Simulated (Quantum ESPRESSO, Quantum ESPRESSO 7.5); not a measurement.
**1T-HfS2, 1 layer, rectangular cell: a series in strain along the second axis**

Aim: how the results for 1T-HfS2, 1 layer, rectangular cell change with strain along the second axis.

Main program and level: Quantum ESPRESSO 7.5; plane-wave DFT, PBE, GBRV ultrasoft pseudopotentials.

Report form: the programs' logs are mostly left out.

### Step 1. Starting point

The cell holds 6 atoms: 4 S and 2 Hf. Cell: a = 3.640 Å, b = 6.305 Å, c = 18.212 Å, α = 90.0°, β = 90.0°, γ = 90.0°. It derives from HfS2. Vacuum lies along c.

Set-up: Cell and atoms are first relaxed; each strained cell is then held, the other axis too, and the atoms relax in it. A periodic run with 15 Å of vacuum in the starting cell gives the vacuum levels, and bands follow along a path.

Members -2, -1, 0, 1 and 2 took the same steps and show in the table alone.

### Step 2. Variable-cell relaxation of the reference

What the set-up leaves free in this member is relaxed.

ref.relax.in reads:

```
&control
  prefix = 'ref.relax'
  outdir = './out'
  pseudo_dir = './pseudo'
  nstep = 80
  forc_conv_thr = 0.0004
  calculation = 'vc-relax'
  etot_conv_thr = 1e-06
/
&system
  ibrav = 0
  nat = 6
  ntyp = 2
  ecutwfc = 50
  ecutrho = 250
  occupations = 'smearing'
  smearing = 'fd'
  degauss = 0.004
/
&electrons
  conv_thr = 1e-09
  mixing_beta = 0.4
  electron_maxstep = 120
  mixing_mode = 'plain'
/
&ions
/
&cell
  cell_dofree = '2Dxy'
  press_conv_thr = 0.3
/
ATOMIC_SPECIES
  S   32.0600  s_pbe_v1.4.uspp.F.UPF
  Hf  178.4900  hf_pbe_v1.uspp.F.UPF
CELL_PARAMETERS angstrom
  3.64000000000000 0.00000000000000 0.00000000000000
  0.00000000000000 6.30466493955071 0.00000000000000
  0.00000000000000 0.00000000000000 18.21215919074174
ATOMIC_POSITIONS crystal
  S   0.500000000000 0.166666666600 0.411812785154
  S   0.000000000000 0.666666666600 0.411812785154
  Hf  0.000000000000 0.000000000000 0.500000000000
  Hf  0.500000000000 0.500000000000 0.500000000000
  S   0.000000000000 0.333333333300 0.588187214846
  S   0.500000000000 0.833333333300 0.588187214846
K_POINTS automatic
  8 4 1 0 0 0
```

The run is started by

```sh
OMP_NUM_THREADS=1 mpirun -n 4 pw.x -nk 2 -in ref.relax.in > ref.relax.out
```

The job ended after 16 min (4 MPI ranks of Arm Neoverse V1, shared host; peak memory 1.7 GiB; 62 min of CPU time).

Step by step:

```tsv
step	energy less that of the first step (eV)	largest force (eV/Å)	volume (Å³)
1	0.0000	1.7025	417.95
2	-0.2316	1.3127	415.64
3	-0.4110	0.8577	413.37
4	-0.5270	0.1323	410.71
5	-0.5317	0.0387	411.23
6	-0.5371	0.0200	412.64
7	-0.5430	0.0506	414.75
8	-0.5490	0.0551	417.95
9	-0.5514	0.0264	421.06
10	-0.5515	0.0099	421.24
11	-0.5515	0.0003	421.18
12	-0.5515	0.0000	421.16
13	-0.5508	0.0008	421.16
```

```tsv
cell as run	before	after	change
a (Å)	3.640	3.655	+0.4 %
b (Å)	6.305	6.328	+0.4 %
```

The atoms that moved most (Å, along periodic axes as changes of fractional coordinates times the final cell, across vacuum about the mean position):

```tsv
atom	dx	dy	dz	length
S5	0.000	0.000	-0.163	0.163
S2	0.000	0.000	0.163	0.163
S6	0.000	0.000	-0.163	0.163
S1	0.000	0.000	0.163	0.163
```

 The last row is no step: it is a fresh SCF in the final cell with a new plane-wave basis, +1 meV from the row before.

Read from the output:

* free energy: -5646.6747 eV
* Fermi energy: -1.446 eV

### Step 3. Relaxation with pw.x, -4 %

m0.relax.in reads:

```
&control
  prefix = 'm0.relax'
  outdir = './out'
  pseudo_dir = './pseudo'
  nstep = 40
  forc_conv_thr = 0.0003
  calculation = 'relax'
  tstress = .true.
/
&system
  ibrav = 0
  nat = 6
  ntyp = 2
  ecutwfc = 50
  ecutrho = 250
  occupations = 'smearing'
  smearing = 'fd'
  degauss = 0.002
/
&electrons
  conv_thr = 1e-09
  mixing_beta = 0.4
  electron_maxstep = 120
  mixing_mode = 'plain'
/
&ions
/
ATOMIC_SPECIES
  S   32.0600  s_pbe_v1.4.uspp.F.UPF
  Hf  178.4900  hf_pbe_v1.uspp.F.UPF
CELL_PARAMETERS angstrom
  3.65470642900000 0.00000000000000 0.00000000000000
  0.00000000000000 6.07445248800000 0.00000000000000
  0.00000000000000 0.00000000000000 18.21215919100000
ATOMIC_POSITIONS crystal
  S   0.500000000000 0.166642535900 0.420767098700
  S   0.000000000000 0.666642506000 0.420767099700
  Hf  0.000000000000 0.000000000000 0.500000000000
  Hf  0.500000000000 0.500000000000 0.500000000000
  S   0.000000000000 0.333357493900 0.579232900300
  S   0.500000000000 0.833357464000 0.579232901300
K_POINTS automatic
  8 4 1 0 0 0
```

The run is started by

```sh
OMP_NUM_THREADS=1 mpirun -n 4 pw.x -nk 2 -in m0.relax.in > m0.relax.out
```

Run time: 8.3 min. Hardware: 4 MPI ranks; peak memory 1.6 GiB.

The steps of the relaxation:

```tsv
step	energy less that of the first step (eV)	largest force (eV/Å)
1	0.0000	0.4771
2	-0.0162	0.3507
3	-0.0285	0.2155
4	-0.0360	0.0354
5	-0.0362	0.0270
6	-0.0363	0.0206
7	-0.0363	0.0105
8	-0.0364	0.0026
```

The atoms that moved most (Å):

```tsv
atom	dx	dy	dz	length
S6	0.000	0.021	0.033	0.039
S1	0.000	-0.021	-0.033	0.039
S5	0.000	0.021	0.033	0.039
S2	0.000	-0.021	-0.033	0.039
```

Final coordinates:

```cif
data_structure
_symmetry_space_group_name_H-M 'P 1'
_symmetry_Int_Tables_number 1
_cell_length_a 3.6547
_cell_length_b 6.0745
_cell_length_c 18.2122
_cell_angle_alpha 90.000
_cell_angle_beta 90.000
_cell_angle_gamma 90.000
_cell_volume 404.32
loop_
_atom_site_label
_atom_site_type_symbol
_atom_site_fract_x
_atom_site_fract_y
_atom_site_fract_z
_atom_site_occupancy
S1 S 0.50000 0.16322 0.41893 1
S2 S 0.00000 0.66322 0.41893 1
Hf3 Hf 0.00000 0.00000 0.50000 1
Hf4 Hf 0.50000 0.50000 0.50000 1
S5 S 0.00000 0.33678 0.58107 1
S6 S 0.50000 0.83678 0.58107 1
```

The relaxation lowers the energy by 6 meV an atom.

This step gave:

- free energy: -5646.5811 eV
- Fermi energy: -1.208 eV

### Step 4. Self-consistent run, -4 %

The self-consistent run of this member.

m0.scf.in reads:

```
&control
  prefix = 'm0.scf'
  outdir = './out'
  pseudo_dir = './pseudo'
  calculation = 'scf'
  tprnfor = .true.
/
&system
  ibrav = 0
  nat = 6
  ntyp = 2
  ecutwfc = 40
  ecutrho = 200
  occupations = 'smearing'
  smearing = 'fd'
  degauss = 0.002
  nbnd = 28
/
&electrons
  conv_thr = 1e-09
  mixing_beta = 0.4
  electron_maxstep = 120
  mixing_mode = 'plain'
/
ATOMIC_SPECIES
  S   32.0600  s_pbe_v1.4.uspp.F.UPF
  Hf  178.4900  hf_pbe_v1.uspp.F.UPF
CELL_PARAMETERS angstrom
  3.65470642900000 0.00000000000000 0.00000000000000
  0.00000000000000 6.07445248800000 0.00000000000000
  0.00000000000000 0.00000000000000 18.21215919100000
ATOMIC_POSITIONS crystal
  S   0.500000000000 0.163216676900 0.418932689700
  S   0.000000000000 0.663216682100 0.418932692500
  Hf  0.000000000000 0.000000000000 0.500000000000
  Hf  0.500000000000 0.500000000000 0.500000000000
  S   0.000000000000 0.336783317800 0.581067307500
  S   0.500000000000 0.836783323000 0.581067310300
K_POINTS automatic
  8 4 1 0 0 0
```

The run is started by

```sh
OMP_NUM_THREADS=1 mpirun -n 4 pw.x -nk 2 -in m0.scf.in > m0.scf.out
```

The job ended after 51 s (4 MPI ranks; peak memory 1 GiB; 3.4 min of CPU time).

This step gave:

| Property | Result |
| --- | --- |
| free energy | -5646.5629 eV |
| Fermi energy | -1.213 eV |
| valence top, on the run's zero | -1.684 eV |
| conduction bottom, on the run's zero | -0.7214 eV |
| gap by band count | 0.9628 eV |

### Step 5. Electrostatic potential, -4 %

plot_num = 11 writes the bare and Hartree potential, from which vacuum levels or, in a crystal, the mean potential are read.

m0.pot.in reads:

```
&inputpp
  prefix = 'm0.scf'
  outdir = './out'
  filplot = 'm0.pot.dat'
  plot_num = 11
/
```

The run is started by

```sh
OMP_NUM_THREADS=1 mpirun -n 4 pp.x -in m0.pot.in > m0.pot.out
```

Wall time 1.4 s (4 MPI ranks); peak memory 0.23 GiB.

This step gave:

```
slope of the potential above                                          : 2.70e-5 eV/Å
upper vacuum line continued to the top atoms, over the valence top    : 6.169 eV
slope of the potential below                                          : -1.44e-5 eV/Å
lower vacuum line continued to the bottom atoms, over the valence top : 6.169 eV
vacuum level at the upper face over the valence top of the mesh       : 6.169 eV
vacuum level at the lower face over the valence top of the mesh       : 6.169 eV
```

Electrostatic potential energy of an electron; zero at the highest filled level of the SCF mesh. The potential energy, planar mean by z:

```tsv
z (Å)	potential energy, planar mean (eV)
0	6.17
1	6.17
2	6.17
3	6.17
4	6.17
5	6.16
6	5.93
7	0.587
8	-7.75
9	-5.35
10	-5.85
11	-3.62
12	5.70
13	6.15
14	6.17
15	6.17
16	6.17
17	6.17
18	6.17
```

### Step 6. Bands along a path, -4 %

Bands along a path place the edges.

m0.bands.in is the input of step 4 with these lines changed:

```diff
@@ -1,7 +1,6 @@
 &control
-  prefix = 'm0.scf'
+  prefix = 'm0.bands'
   outdir = './out'
   pseudo_dir = './pseudo'
-  calculation = 'scf'
-  tprnfor = .true.
+  calculation = 'bands'
 /
@@ -16,6 +15,6 @@
   degauss = 0.002
-  nbnd = 28
+  nbnd = 30
 /
 &electrons
-  conv_thr = 1e-09
+  conv_thr = 1e-07
   mixing_beta = 0.4
@@ -38,3 +37,8 @@
   S   0.500000000000 0.836783323000 0.581067310300
-K_POINTS automatic
-  8 4 1 0 0 0
+K_POINTS crystal_b
+5
+  0.0000000000 0.0000000000 0.0000000000 12
+  0.5000000000 0.0000000000 0.0000000000 12
+  0.5000000000 0.5000000000 0.0000000000 12
+  0.0000000000 0.5000000000 0.0000000000 12
+  0.0000000000 0.0000000000 0.0000000000 1
```

The run is started by

```sh
cp -r out/m0.scf.save out/m0.bands.save
cp out/m0.scf.xml out/m0.bands.xml
OMP_NUM_THREADS=1 mpirun -n 4 pw.x -nk 4 -in m0.bands.in > m0.bands.out
```

Wall time 84 s (4 MPI ranks); peak memory 0.58 GiB; 5.6 min of CPU time.

Band numbers count within the set of bands kept for display. The electronic bands at the labelled points (eV, zero at the highest filled level of the SCF mesh; v1 is the highest filled band, c1 the lowest empty one):

```tsv
point	v4	v3	v2	v1	c1	c2	c3	c4
Γ	-1.36	-1.18	-0.23	0.00	1.01	1.78	2.13	2.55
halfway	-1.98	-1.73	-1.20	-0.71	2.23	2.35	2.43	3.58
X	-2.25	-2.25	-1.43	-1.43	2.57	2.57	2.96	2.96
halfway	-1.81	-1.81	-1.50	-1.50	1.63	1.63	3.81	3.81
S	-1.58	-1.58	-1.04	-1.04	0.96	0.96	3.92	3.92
halfway	-1.67	-1.67	-1.03	-1.03	1.79	1.79	2.98	2.98
Y	-1.21	-1.21	-0.75	-0.75	1.53	1.53	3.17	3.17
halfway	-1.28	-1.02	-0.80	-0.67	1.14	2.00	2.33	2.85
Γ	-1.36	-1.18	-0.23	0.00	1.01	1.78	2.13	2.55
```

Along this path the valence top lies at Γ and the conduction bottom at S.

### Step 7. Relaxation with pw.x, -3 %

m1.relax.in reads:

```
&control
  prefix = 'm1.relax'
  outdir = './out'
  pseudo_dir = './pseudo'
  nstep = 40
  forc_conv_thr = 0.0003
  calculation = 'relax'
  tstress = .true.
/
&system
  ibrav = 0
  nat = 6
  ntyp = 2
  ecutwfc = 50
  ecutrho = 250
  occupations = 'smearing'
  smearing = 'fd'
  degauss = 0.002
/
&electrons
  conv_thr = 1e-09
  mixing_beta = 0.4
  electron_maxstep = 120
  mixing_mode = 'plain'
/
&ions
/
ATOMIC_SPECIES
  S   32.0600  s_pbe_v1.4.uspp.F.UPF
  Hf  178.4900  hf_pbe_v1.uspp.F.UPF
CELL_PARAMETERS angstrom
  3.65470642900000 0.00000000000000 0.00000000000000
  0.00000000000000 6.13772803475000 0.00000000000000
  0.00000000000000 0.00000000000000 18.21215919100000
ATOMIC_POSITIONS crystal
  S   0.500000000000 0.166642535900 0.420767098700
  S   0.000000000000 0.666642506000 0.420767099700
  Hf  0.000000000000 0.000000000000 0.500000000000
  Hf  0.500000000000 0.500000000000 0.500000000000
  S   0.000000000000 0.333357493900 0.579232900300
  S   0.500000000000 0.833357464000 0.579232901300
K_POINTS automatic
  8 4 1 0 0 0
```

The run is started by

```sh
OMP_NUM_THREADS=1 mpirun -n 4 pw.x -nk 2 -in m1.relax.in > m1.relax.out
```

It took 7.9 min on 4 MPI ranks; peak memory 1.6 GiB; 32 min of CPU time.

The steps of the relaxation:

```tsv
step	energy less that of the first step (eV)	largest force (eV/Å)
1	0.0000	0.3450
2	-0.0085	0.2567
3	-0.0151	0.1621
4	-0.0194	0.0315
5	-0.0195	0.0202
6	-0.0196	0.0165
7	-0.0196	0.0108
8	-0.0196	0.0017
```

The atoms that moved most (Å):

```tsv
atom	dx	dy	dz	length
S5	0.000	0.015	0.025	0.029
S2	0.000	-0.015	-0.025	0.029
S1	0.000	-0.015	-0.025	0.029
S6	0.000	0.015	0.025	0.029
```

The relaxed structure:

```cif
data_structure
_symmetry_space_group_name_H-M 'P 1'
_symmetry_Int_Tables_number 1
_cell_length_a 3.6547
_cell_length_b 6.1377
_cell_length_c 18.2122
_cell_angle_alpha 90.000
_cell_angle_beta 90.000
_cell_angle_gamma 90.000
_cell_volume 408.53
loop_
_atom_site_label
_atom_site_type_symbol
_atom_site_fract_x
_atom_site_fract_y
_atom_site_fract_z
_atom_site_occupancy
S1 S 0.50000 0.16419 0.41939 1
S2 S 0.00000 0.66419 0.41939 1
Hf3 Hf 0.00000 0.00000 0.50000 1
Hf4 Hf 0.50000 0.50000 0.50000 1
S5 S 0.00000 0.33581 0.58061 1
S6 S 0.50000 0.83581 0.58061 1
```

The relaxation lowers the energy by 3 meV an atom.

Numbers from this step:

```
free energy  : -5646.6235 eV
Fermi energy : -1.266 eV
```

### Step 8. SCF with pw.x, -3 %

m1.scf.in reads:

```
&control
  prefix = 'm1.scf'
  outdir = './out'
  pseudo_dir = './pseudo'
  calculation = 'scf'
  tprnfor = .true.
/
&system
  ibrav = 0
  nat = 6
  ntyp = 2
  ecutwfc = 40
  ecutrho = 200
  occupations = 'smearing'
  smearing = 'fd'
  degauss = 0.002
  nbnd = 28
/
&electrons
  conv_thr = 1e-09
  mixing_beta = 0.4
  electron_maxstep = 120
  mixing_mode = 'plain'
/
ATOMIC_SPECIES
  S   32.0600  s_pbe_v1.4.uspp.F.UPF
  Hf  178.4900  hf_pbe_v1.uspp.F.UPF
CELL_PARAMETERS angstrom
  3.65470642900000 0.00000000000000 0.00000000000000
  0.00000000000000 6.13772803475000 0.00000000000000
  0.00000000000000 0.00000000000000 18.21215919100000
ATOMIC_POSITIONS crystal
  S   0.500000000000 0.164191091900 0.419388002900
  S   0.000000000000 0.664191067500 0.419388001400
  Hf  0.000000000000 0.000000000000 0.500000000000
  Hf  0.500000000000 0.500000000000 0.500000000000
  S   0.000000000000 0.335808932400 0.580611998600
  S   0.500000000000 0.835808908000 0.580611997100
K_POINTS automatic
  8 4 1 0 0 0
```

The run is started by

```sh
OMP_NUM_THREADS=1 mpirun -n 4 pw.x -nk 2 -in m1.scf.in > m1.scf.out
```

The job ended after 53 s (4 MPI ranks; peak memory 1.1 GiB; 3.5 min of CPU time).

Read from the output:

| Property | Result |
| --- | --- |
| free energy | -5646.6057 eV |
| Fermi energy | -1.275 eV |
| valence top, on the run's zero | -1.796 eV |
| conduction bottom, on the run's zero | -0.7291 eV |
| gap by band count | 1.066 eV |

### Step 9. Relaxation with pw.x, 3 %

m7.relax.in reads:

```
&control
  prefix = 'm7.relax'
  outdir = './out'
  pseudo_dir = './pseudo'
  nstep = 40
  forc_conv_thr = 0.0003
  calculation = 'relax'
  tstress = .true.
/
&system
  ibrav = 0
  nat = 6
  ntyp = 2
  ecutwfc = 50
  ecutrho = 250
  occupations = 'smearing'
  smearing = 'fd'
  degauss = 0.002
/
&electrons
  conv_thr = 1e-09
  mixing_beta = 0.4
  electron_maxstep = 120
  mixing_mode = 'plain'
/
&ions
/
ATOMIC_SPECIES
  S   32.0600  s_pbe_v1.4.uspp.F.UPF
  Hf  178.4900  hf_pbe_v1.uspp.F.UPF
CELL_PARAMETERS angstrom
  3.65470642900000 0.00000000000000 0.00000000000000
  0.00000000000000 6.51738131525000 0.00000000000000
  0.00000000000000 0.00000000000000 18.21215919100000
ATOMIC_POSITIONS crystal
  S   0.500000000000 0.166642535900 0.420767098700
  S   0.000000000000 0.666642506000 0.420767099700
  Hf  0.000000000000 0.000000000000 0.500000000000
  Hf  0.500000000000 0.500000000000 0.500000000000
  S   0.000000000000 0.333357493900 0.579232900300
  S   0.500000000000 0.833357464000 0.579232901300
K_POINTS automatic
  8 4 1 0 0 0
```

The run is started by

```sh
OMP_NUM_THREADS=1 mpirun -n 4 pw.x -nk 2 -in m7.relax.in > m7.relax.out
```

Run time: 8 min. Hardware: 4 MPI ranks; peak memory 1.7 GiB; 32 min of CPU time.

Step by step:

```tsv
step	energy less that of the first step (eV)	largest force (eV/Å)
1	0.0000	0.2804
2	-0.0058	0.2210
3	-0.0106	0.1560
4	-0.0146	0.0610
5	-0.0154	0.0227
6	-0.0154	0.0192
7	-0.0154	0.0149
8	-0.0155	0.0082
```

The atoms that moved most (Å):

```tsv
atom	dx	dy	dz	length
S6	0.000	-0.011	-0.026	0.028
S1	0.000	0.011	0.026	0.028
S2	0.000	0.011	0.026	0.028
S5	0.000	-0.011	-0.026	0.028
```

Final coordinates:

```cif
data_structure
_symmetry_space_group_name_H-M 'P 1'
_symmetry_Int_Tables_number 1
_cell_length_a 3.6547
_cell_length_b 6.5174
_cell_length_c 18.2122
_cell_angle_alpha 90.000
_cell_angle_beta 90.000
_cell_angle_gamma 90.000
_cell_volume 433.80
loop_
_atom_site_label
_atom_site_type_symbol
_atom_site_fract_x
_atom_site_fract_y
_atom_site_fract_z
_atom_site_occupancy
S1 S 0.50000 0.16828 0.42217 1
S2 S 0.00000 0.66828 0.42217 1
Hf3 Hf 0.00000 0.00000 0.50000 1
Hf4 Hf 0.50000 0.50000 0.50000 1
S5 S 0.00000 0.33172 0.57783 1
S6 S 0.50000 0.83172 0.57783 1
```

The relaxation lowers the energy by 3 meV an atom.

Numbers from this step:

* free energy: -5646.6216 eV
* Fermi energy: -1.507 eV

(Part 1 of 2 ends here.)

[Logs are printed without paths, hosts, clocks, repeated set-up lines and the standing remarks that a program may print on its own settings, such as how far it seeks lower states.]

[Hosts, paths, dates, database ids (printed as entryN), source tags and the programs' standing remarks are cut or masked in the printed files.]

[Maps of the electrostatic potential energy from the unnamed code leave out the sawtooth potential of an applied field or a dipole correction, so their vacuum need not be flat; planar profiles and work functions include it.]
